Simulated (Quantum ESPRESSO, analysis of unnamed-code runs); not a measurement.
**Sn_Li in LiF (Fm-3m): configuration coordinates (+2/+1) (Quantum ESPRESSO)**

How strongly does a change of charge (+2/+1) at Sn_Li couple to the lattice of LiF (Fm-3m)? Model: a cell of 64 host atoms with 1 Li taken out and 1 Sn put in.

Main program and level: Quantum ESPRESSO 7.5; Quantum ESPRESSO plane-wave DFT, PBE, GBRV 1.5 PBE potentials; two charge states of a defect supercell and the line between their minima.

## 1. The structure

The cell holds 64 atoms: 31 Li, 32 F and 1 Sn. Cell: a = 8.130 Å, b = 8.130 Å, c = 8.130 Å, α = 90.0°, β = 90.0°, γ = 90.0°. It derives from LiF. Nearest the centre at fractional (0.500, 0.500, 0.500): Sn57 at 0.02 Å, F46 at 2.00 Å, F63 at 2.02 Å, F31 at 2.03 Å, F62 at 2.03 Å, F61 at 2.05 Å, F53 at 2.06 Å, Li34 at 2.85 Å. The cell carries charge +2.

The host's cell was relaxed beforehand at this level; the supercell's shortest repeat is 8.1 Å, and it is sampled at the zone centre.

## 2. Relaxation at charge +2

Each charge is relaxed from slightly displaced atoms, without symmetry and at a held total moment; a net charge is offset by a uniform background.

Contents of pw.in:

```
&CONTROL
  calculation = 'relax'
  prefix = 'pwscf'
  outdir = './tmp'
  pseudo_dir = './pseudo'
  tprnfor = .true.
  disk_io = 'low'
  nstep = 90
  forc_conv_thr = 0.00047
  etot_conv_thr = 0.0001
/
&SYSTEM
  ibrav = 0
  A = 8.13043339
  nat = 64
  ntyp = 3
  ecutwfc = 45
  ecutrho = 360
  nbnd = 173
  occupations = 'smearing'
  smearing = 'fd'
  degauss = 0.00073499
  nspin = 2
  starting_magnetization(1) = 0.1667
  starting_magnetization(2) = 0.0714
  starting_magnetization(3) = 0.0357
  tot_magnetization = 1
  tot_charge = 2
  nosym = .true.
/
&ELECTRONS
  conv_thr = 6d-08
  electron_maxstep = 100
  mixing_beta = 0.3
/
&IONS
  ion_dynamics = 'bfgs'
/
ATOMIC_SPECIES
Li     6.9400 li_pbe_v1.4.uspp.F.UPF
F     18.9984 f_pbe_v1.4.uspp.F.UPF
Sn   118.7100 sn_pbe_v1.4.uspp.F.UPF
CELL_PARAMETERS alat
   0.9999999994    0.0000000000    0.0000000000
   0.0000000000    0.9999999994    0.0000000000
   0.0000000000    0.0000000000    0.9999999994
ATOMIC_POSITIONS alat
Li     0.0008002793   -0.0019964570   -0.0014690931
Li     0.0002645691    0.2494682823    0.2493648698
Li     0.2507628446   -0.0003578088    0.2498091167
Li     0.2491185558    0.2474276504    0.0004364017
F      0.0018355274    0.0011145369    0.2536496910
F      0.0033033663    0.2484740912    0.0014366268
F      0.2490850875    0.0005457525   -0.0020117959
F      0.2516031290    0.2492354575    0.2502222721
Li    -0.0008413565   -0.0007596639    0.4987815872
Li    -0.0026888498    0.2499094039    0.7487984989
Li     0.2527283098    0.0001400681    0.7524910875
Li     0.2470061975    0.2503094929    0.5006150536
F     -0.0004406231    0.0011850581    0.7502256305
F     -0.0012446272    0.2537021276    0.4986567205
F      0.2485789764    0.0005896094    0.5017411015
F      0.2509859732    0.2541847993    0.7501876412
Li     0.0017183231    0.4983201262    0.0015283938
Li     0.0002155429    0.7501915329    0.2464430103
Li     0.2492244070    0.4985046505    0.2494672923
Li     0.2487501122    0.7490672498   -0.0015526359
F     -0.0010323844    0.4978008314    0.2490411445
F      0.0006671273    0.7529865326   -0.0002910033
F      0.2529962876    0.4992032414    0.0003569789
F      0.2549651309    0.7501607152    0.2522963446
Li    -0.0008174158    0.4994598986    0.5032665788
Li     0.0012076206    0.7512061752    0.7507062164
Li     0.2495105970    0.5020812247    0.7503803697
Li     0.2488903888    0.7500319520    0.4992012233
F      0.0013580749    0.4977981530    0.7498559462
F      0.0003777043    0.7501155131    0.4993687648
F      0.2507366833    0.4988141789    0.5013034776
F      0.2509752660    0.7510450011    0.7466712194
Li     0.4952870335    0.0012394972   -0.0034139818
Li     0.5023667402    0.2510381314    0.2528738828
Li     0.7519229620    0.0006084974    0.2511938628
Li     0.7469986831    0.2513681115   -0.0014129566
F      0.5006946580   -0.0002562956    0.2521500556
F      0.5005075897    0.2512502504   -0.0010240183
F      0.7482313484   -0.0000041553   -0.0021831181
F      0.7500361354    0.2469427720    0.2452752340
Li     0.5029521738    0.0004385122    0.4961182690
Li     0.4993658979    0.2478183682    0.7512506443
Li     0.7530343135    0.0008350832    0.7511876149
Li     0.7511599686    0.2518892834    0.5023093179
F      0.4963498831   -0.0008632752    0.7507019260
F      0.5004364527    0.2539050450    0.4967663483
F      0.7508438100   -0.0019398756    0.5018412163
F      0.7505106897    0.2473981244    0.7498246584
Li     0.5001088045    0.5027142056    0.0039476050
Li     0.4989295235    0.7496424970    0.2471828559
Li     0.7530145855    0.5005359771    0.2503261426
Li     0.7486423607    0.7497767084    0.0017159495
F      0.4990787807    0.5054180252    0.2470613987
F      0.4969351793    0.7489178706    0.0005158844
F      0.7518264213    0.4988719872    0.0003467149
F      0.7523411042    0.7490015445    0.2510801329
Sn     0.4992917276    0.4981335675    0.5015856213
Li     0.4970060691    0.7498746693    0.7527899891
Li     0.7495313243    0.4974157718    0.7496019412
Li     0.7506121534    0.7507773995    0.4973501487
F      0.5001782769    0.4996366030    0.7525193993
F      0.4979013208    0.7497452303    0.5024740401
F      0.7483782721    0.5012007728    0.5007256719
F      0.7504667464    0.7509064103    0.7469889794
K_POINTS gamma
```

The run is started by

```bash
OMP_NUM_THREADS=1 mpirun -n 4 pw.x -in pw.in > pw.out
```

The log of the run:

```text
[shortened: banners, details of potentials and solvers, and blank lines are left out]
     gamma-point specific algorithms are used
     one sub-group per band group will be used
     scalapack distributed-memory algorithm (size of sub-group:  2*  2 procs)
     bravais-lattice index     =            0
     lattice parameter (alat)  =      15.3643  a.u.
     unit-cell volume          =    3626.9176 (a.u.)^3
     number of atoms/cell      =           64
     number of atomic types    =            3
     number of electrons       =       329.00 (up: 165.00, down: 164.00)
     number of Kohn-Sham states=          173
     kinetic-energy cutoff     =      45.0000  Ry
     charge density cutoff     =     360.0000  Ry
     scf convergence threshold =      6.0E-08
     mixing beta               =       0.3000
     number of iterations used =            8  plain     mixing
     energy convergence thresh.=      1.0E-04
     force convergence thresh. =      4.7E-04
     Exchange-correlation=  SLA  PW   PBX  PBC
                           (   1   4   3   4   0   0   0)
     nstep                     =           90
     crystal axes: (cart. coord. in units of alat)
               a(1) = (   1.000000   0.000000   0.000000 )
               a(2) = (   0.000000   1.000000   0.000000 )
               a(3) = (   0.000000   0.000000   1.000000 )
     PseudoPot. # 1 for Li read from file:
     li_pbe_v1.4.uspp.F.UPF
     Pseudo is Ultrasoft, Zval =  3.0
     PseudoPot. # 2 for F  read from file:
     f_pbe_v1.4.uspp.F.UPF
     Pseudo is Ultrasoft, Zval =  7.0
     PseudoPot. # 3 for Sn read from file:
     sn_pbe_v1.4.uspp.F.UPF
     Pseudo is Ultrasoft + core correction, Zval = 14.0
[...]
atomic species   valence    mass     pseudopotential
     Li                3.00     6.94000     Li( 1.00)
     F                 7.00    18.99840     F ( 1.00)
     Sn               14.00   118.71000     Sn( 1.00)
     Starting magnetic structure
     atomic species   magnetization
     Li              0.167
     F               0.071
     Sn              0.036
     No symmetry found
     site n.     atom                  positions (alat units)
         1        Li     tau(   1) = (   0.0008003  -0.0019965  -0.0014691  )
         2        Li     tau(   2) = (   0.0002646   0.2494683   0.2493649  )
         3        Li     tau(   3) = (   0.2507628  -0.0003578   0.2498091  )
         4        Li     tau(   4) = (   0.2491186   0.2474277   0.0004364  )
[...]
number of k points=     1  Fermi-Dirac smearing, width (Ry)=  0.0007
                       cart. coord. in units 2pi/alat
        k(    1) = (   0.0000000   0.0000000   0.0000000), wk =   1.0000000
     Dense  grid:   209175 G-vectors     FFT dimensions: (  96,  96,  96)
     Smooth grid:    74047 G-vectors     FFT dimensions: (  72,  72,  72)
     Generating pointlists ...
     new r_m :   0.1003 (alat units)  1.5409 (a.u.) for type    1
     new r_m :   0.1003 (alat units)  1.5409 (a.u.) for type    2
     new r_m :   0.1008 (alat units)  1.5482 (a.u.) for type    3
     starting charge     316.0269, renormalised to     329.0000
     Self-consistent Calculation
     iteration #  1     ecut=    45.00 Ry     beta= 0.30
     total energy              =   -2172.23932608 Ry
     estimated scf accuracy    <       2.42587197 Ry
     total magnetization       =     1.00 Bohr mag/cell
     absolute magnetization    =     2.77 Bohr mag/cell
     iteration #  2     ecut=    45.00 Ry     beta= 0.30
     total energy              =   -2172.44147965 Ry
     estimated scf accuracy    <       0.77414210 Ry
     total magnetization       =     1.00 Bohr mag/cell
[...]
c_bands:  1 eigenvalues not converged
[...]
[... 106 further cycles ...]
[...]
iteration #  6     ecut=    45.00 Ry     beta= 0.30
     total energy              =   -2172.75789538 Ry
     estimated scf accuracy    <          1.0E-09 Ry
     total magnetization       =     1.00 Bohr mag/cell
     absolute magnetization    =     1.06 Bohr mag/cell
     iteration #  7     ecut=    45.00 Ry     beta= 0.30
     Magnetic moment per site  (integrated on atomic sphere of radius R)
     atom   1 (R=0.096)  charge=  2.0862  magn=  0.0000
     atom   2 (R=0.096)  charge=  2.0851  magn=  0.0000
     atom   3 (R=0.096)  charge=  2.0852  magn=  0.0000
     atom   4 (R=0.096)  charge=  2.0851  magn=  0.0000
[...]
End of self-consistent calculation
 ------ SPIN UP ------------
          k = 0.0000 0.0000 0.0000 (  9307 PWs)   bands (ev):
   -39.5913 -39.5857 -39.5828 -39.5396 -39.5361 -39.5357 -39.5354 -39.5305
   -39.5301 -39.5295 -39.5289 -39.5288 -39.5269 -39.5261 -39.5242 -39.3919
   -39.3832 -39.3825 -39.3645 -39.3639 -39.3632 -39.3622 -39.3548 -39.3538
   -39.3535 -39.3464 -39.3455 -39.3447 -39.3440 -39.3430 -39.2380 -20.0085
[...]
------ SPIN DOWN ----------
          k = 0.0000 0.0000 0.0000 (  9307 PWs)   bands (ev):
   -39.5870 -39.5810 -39.5782 -39.5388 -39.5358 -39.5355 -39.5351 -39.5301
   -39.5298 -39.5292 -39.5286 -39.5285 -39.5266 -39.5259 -39.5240 -39.3917
   -39.3828 -39.3822 -39.3644 -39.3638 -39.3631 -39.3620 -39.3546 -39.3537
   -39.3533 -39.3463 -39.3454 -39.3445 -39.3439 -39.3429 -39.2379 -19.8488
[...]
the spin up/dw Fermi energies are     5.9752    2.7133 ev
!    total energy              =   -2172.75789538 Ry
     estimated scf accuracy    <          2.3E-10 Ry
     smearing contrib. (-TS)   =       0.00000000 Ry
     internal energy E=F+TS    =   -2172.75789538 Ry
     The total energy is F=E-TS. E is the sum of the following terms:
     one-electron contribution =    -929.30922071 Ry
     hartree contribution      =     603.21278040 Ry
     xc contribution           =    -452.04278162 Ry
     ewald contribution        =   -1394.61867345 Ry
     total magnetization       =     1.00 Bohr mag/cell
     absolute magnetization    =     1.06 Bohr mag/cell
     convergence has been achieved in   7 iterations
     Forces acting on atoms (cartesian axes, Ry/au):
     atom    1 type  1   force =    -0.00009725   -0.00002457    0.00001844
     atom    2 type  1   force =    -0.00001600    0.00023301    0.00010649
     atom    3 type  1   force =     0.00007489   -0.00010480    0.00009307
     atom    4 type  1   force =    -0.00000648    0.00013943   -0.00010604
[...]
Total force =     0.001739     Total SCF correction =     0.000044
     Energy error            =      2.4E-05 Ry
     Gradient error          =      4.8E-04 Ry/Bohr
     number of scf cycles    =  15
     number of bfgs steps    =  14
     energy             old  =   -2172.7578716016 Ry
     energy             new  =   -2172.7578953782 Ry
     CASE: energy            _new < energy            _old
     new trust radius        =       0.0015639419 bohr
     new conv_thr            =       0.0000000006 Ry
ATOMIC_POSITIONS (alat)
Li               0.0002796454        0.0000582230       -0.0001469915
Li              -0.0000329514        0.2464261385        0.2464740104
Li               0.2467779361        0.0002093958        0.2466123449
Li               0.2468043938        0.2465052369        0.0002222781
[...]
Generating pointlists ...
     Self-consistent Calculation
     iteration #  1     ecut=    45.00 Ry     beta= 0.30
     total energy              =   -2172.75790003 Ry
     estimated scf accuracy    <       0.00000152 Ry
     total magnetization       =     1.00 Bohr mag/cell
     absolute magnetization    =     1.06 Bohr mag/cell
     iteration #  2     ecut=    45.00 Ry     beta= 0.30
     total energy              =   -2172.75789991 Ry
     estimated scf accuracy    <       0.00000040 Ry
     total magnetization       =     1.00 Bohr mag/cell
[...]
iteration #  5     ecut=    45.00 Ry     beta= 0.30
     total energy              =   -2172.75790000 Ry
     estimated scf accuracy    <          7.6E-10 Ry
     total magnetization       =     1.00 Bohr mag/cell
     absolute magnetization    =     1.05 Bohr mag/cell
     iteration #  6     ecut=    45.00 Ry     beta= 0.30
     Magnetic moment per site  (integrated on atomic sphere of radius R)
     atom   1 (R=0.096)  charge=  2.0863  magn=  0.0000
     atom   2 (R=0.096)  charge=  2.0852  magn=  0.0000
     atom   3 (R=0.096)  charge=  2.0852  magn=  0.0000
     atom   4 (R=0.096)  charge=  2.0851  magn=  0.0000
[...]
End of self-consistent calculation
 ------ SPIN UP ------------
          k = 0.0000 0.0000 0.0000 (  9307 PWs)   bands (ev):
   -39.5928 -39.5878 -39.5860 -39.5409 -39.5373 -39.5371 -39.5368 -39.5317
   -39.5312 -39.5307 -39.5303 -39.5303 -39.5282 -39.5277 -39.5258 -39.3911
   -39.3824 -39.3818 -39.3632 -39.3625 -39.3620 -39.3611 -39.3531 -39.3526
   -39.3524 -39.3451 -39.3441 -39.3435 -39.3430 -39.3420 -39.2336 -20.0117
[...]
------ SPIN DOWN ----------
          k = 0.0000 0.0000 0.0000 (  9307 PWs)   bands (ev):
   -39.5886 -39.5831 -39.5813 -39.5401 -39.5370 -39.5368 -39.5364 -39.5314
   -39.5309 -39.5304 -39.5301 -39.5300 -39.5280 -39.5274 -39.5255 -39.3908
   -39.3820 -39.3815 -39.3630 -39.3624 -39.3619 -39.3609 -39.3530 -39.3525
   -39.3523 -39.3450 -39.3440 -39.3434 -39.3428 -39.3418 -39.2335 -19.8520
[...]
the spin up/dw Fermi energies are     5.9744    2.7125 ev
!    total energy              =   -2172.75790000 Ry
     estimated scf accuracy    <          1.4E-10 Ry
     smearing contrib. (-TS)   =       0.00000000 Ry
     internal energy E=F+TS    =   -2172.75790000 Ry
     The total energy is F=E-TS. E is the sum of the following terms:
     one-electron contribution =    -929.38583530 Ry
     hartree contribution      =     603.25057931 Ry
     xc contribution           =    -452.04343201 Ry
     ewald contribution        =   -1394.57921199 Ry
     total magnetization       =     1.00 Bohr mag/cell
     absolute magnetization    =     1.05 Bohr mag/cell
     convergence has been achieved in   6 iterations
     Forces acting on atoms (cartesian axes, Ry/au):
     atom    1 type  1   force =    -0.00008797   -0.00001788    0.00002115
     atom    2 type  1   force =    -0.00000438    0.00017342    0.00006540
     atom    3 type  1   force =     0.00003246   -0.00008813    0.00004577
     atom    4 type  1   force =    -0.00002595    0.00011133   -0.00009645
[...]
Total force =     0.001249     Total SCF correction =     0.000041
     Energy error            =      4.6E-06 Ry
     Gradient error          =      2.5E-04 Ry/Bohr
     bfgs converged in  16 scf cycles and  15 bfgs steps
     (criteria: energy <  1.0E-04 Ry, force <  4.7E-04 Ry/Bohr)
     End of BFGS Geometry Optimization
     Final energy             =   -2172.7579000010 Ry
Begin final coordinates
ATOMIC_POSITIONS (alat)
Li               0.0002796454        0.0000582230       -0.0001469915
Li              -0.0000329514        0.2464261385        0.2464740104
Li               0.2467779361        0.0002093958        0.2466123449
Li               0.2468043938        0.2465052369        0.0002222781
[...]
End final coordinates
   JOB DONE.
```

Run time: 8.4 min. Hardware: 4 MPI ranks of Arm Neoverse V1, shared host; peak memory 1.3 GiB.

Relaxation path:

```csv
step,energy less that of the first step (eV)
0,0.0000
1,-0.8559
2,-1.6819
3,-2.2289
4,-2.3056
5,-2.3561
6,-2.3948
7,-2.4080
8,-2.4147
9,-2.4200
10,-2.4235
11,-2.4256
12,-2.4270
13,-2.4280
14,-2.4283
15,-2.4283
```

The atoms that moved most (Å):

```csv
atom,dx,dy,dz,length
Li34,-0.015,-0.159,-0.172,0.235
Li59,0.153,0.022,0.157,0.220
Li44,0.140,-0.165,-0.019,0.217
Li27,-0.148,-0.017,0.150,0.211
Li28,-0.142,0.152,0.006,0.208
Li60,0.146,0.145,0.019,0.207
Li19,-0.143,0.011,-0.144,0.203
Li58,0.024,0.154,0.127,0.201
```

Levels next to the filling edge at the end (bands from 1, the run's own zero):

```csv
spin,band,energy (eV),filled by count
up,161,1.196,yes
up,162,1.300,yes
up,163,1.300,yes
up,164,1.300,yes
up,165,4.557,yes
up,166,9.385,no
up,167,9.387,no
up,168,9.393,no
up,169,10.604,no
up,170,11.916,no
down,160,1.197,yes
down,161,1.197,yes
down,162,1.303,yes
down,163,1.304,yes
down,164,1.304,yes
down,165,5.043,no
down,166,9.736,no
down,167,9.739,no
down,168,9.743,no
down,169,10.625,no
```

First to last step the energy falls by 2.428 eV; the largest move, 0.23 Å, is that of Li34.

(Part 1 of 2 ends here.)

[Logs are printed without paths, hosts, clocks, repeated set-up lines and the standing remarks that a program may print on its own settings, such as how far it seeks lower states.]

[Hosts, paths, dates, database ids (printed as entryN), source tags and the programs' standing remarks are cut or masked in the printed files.]
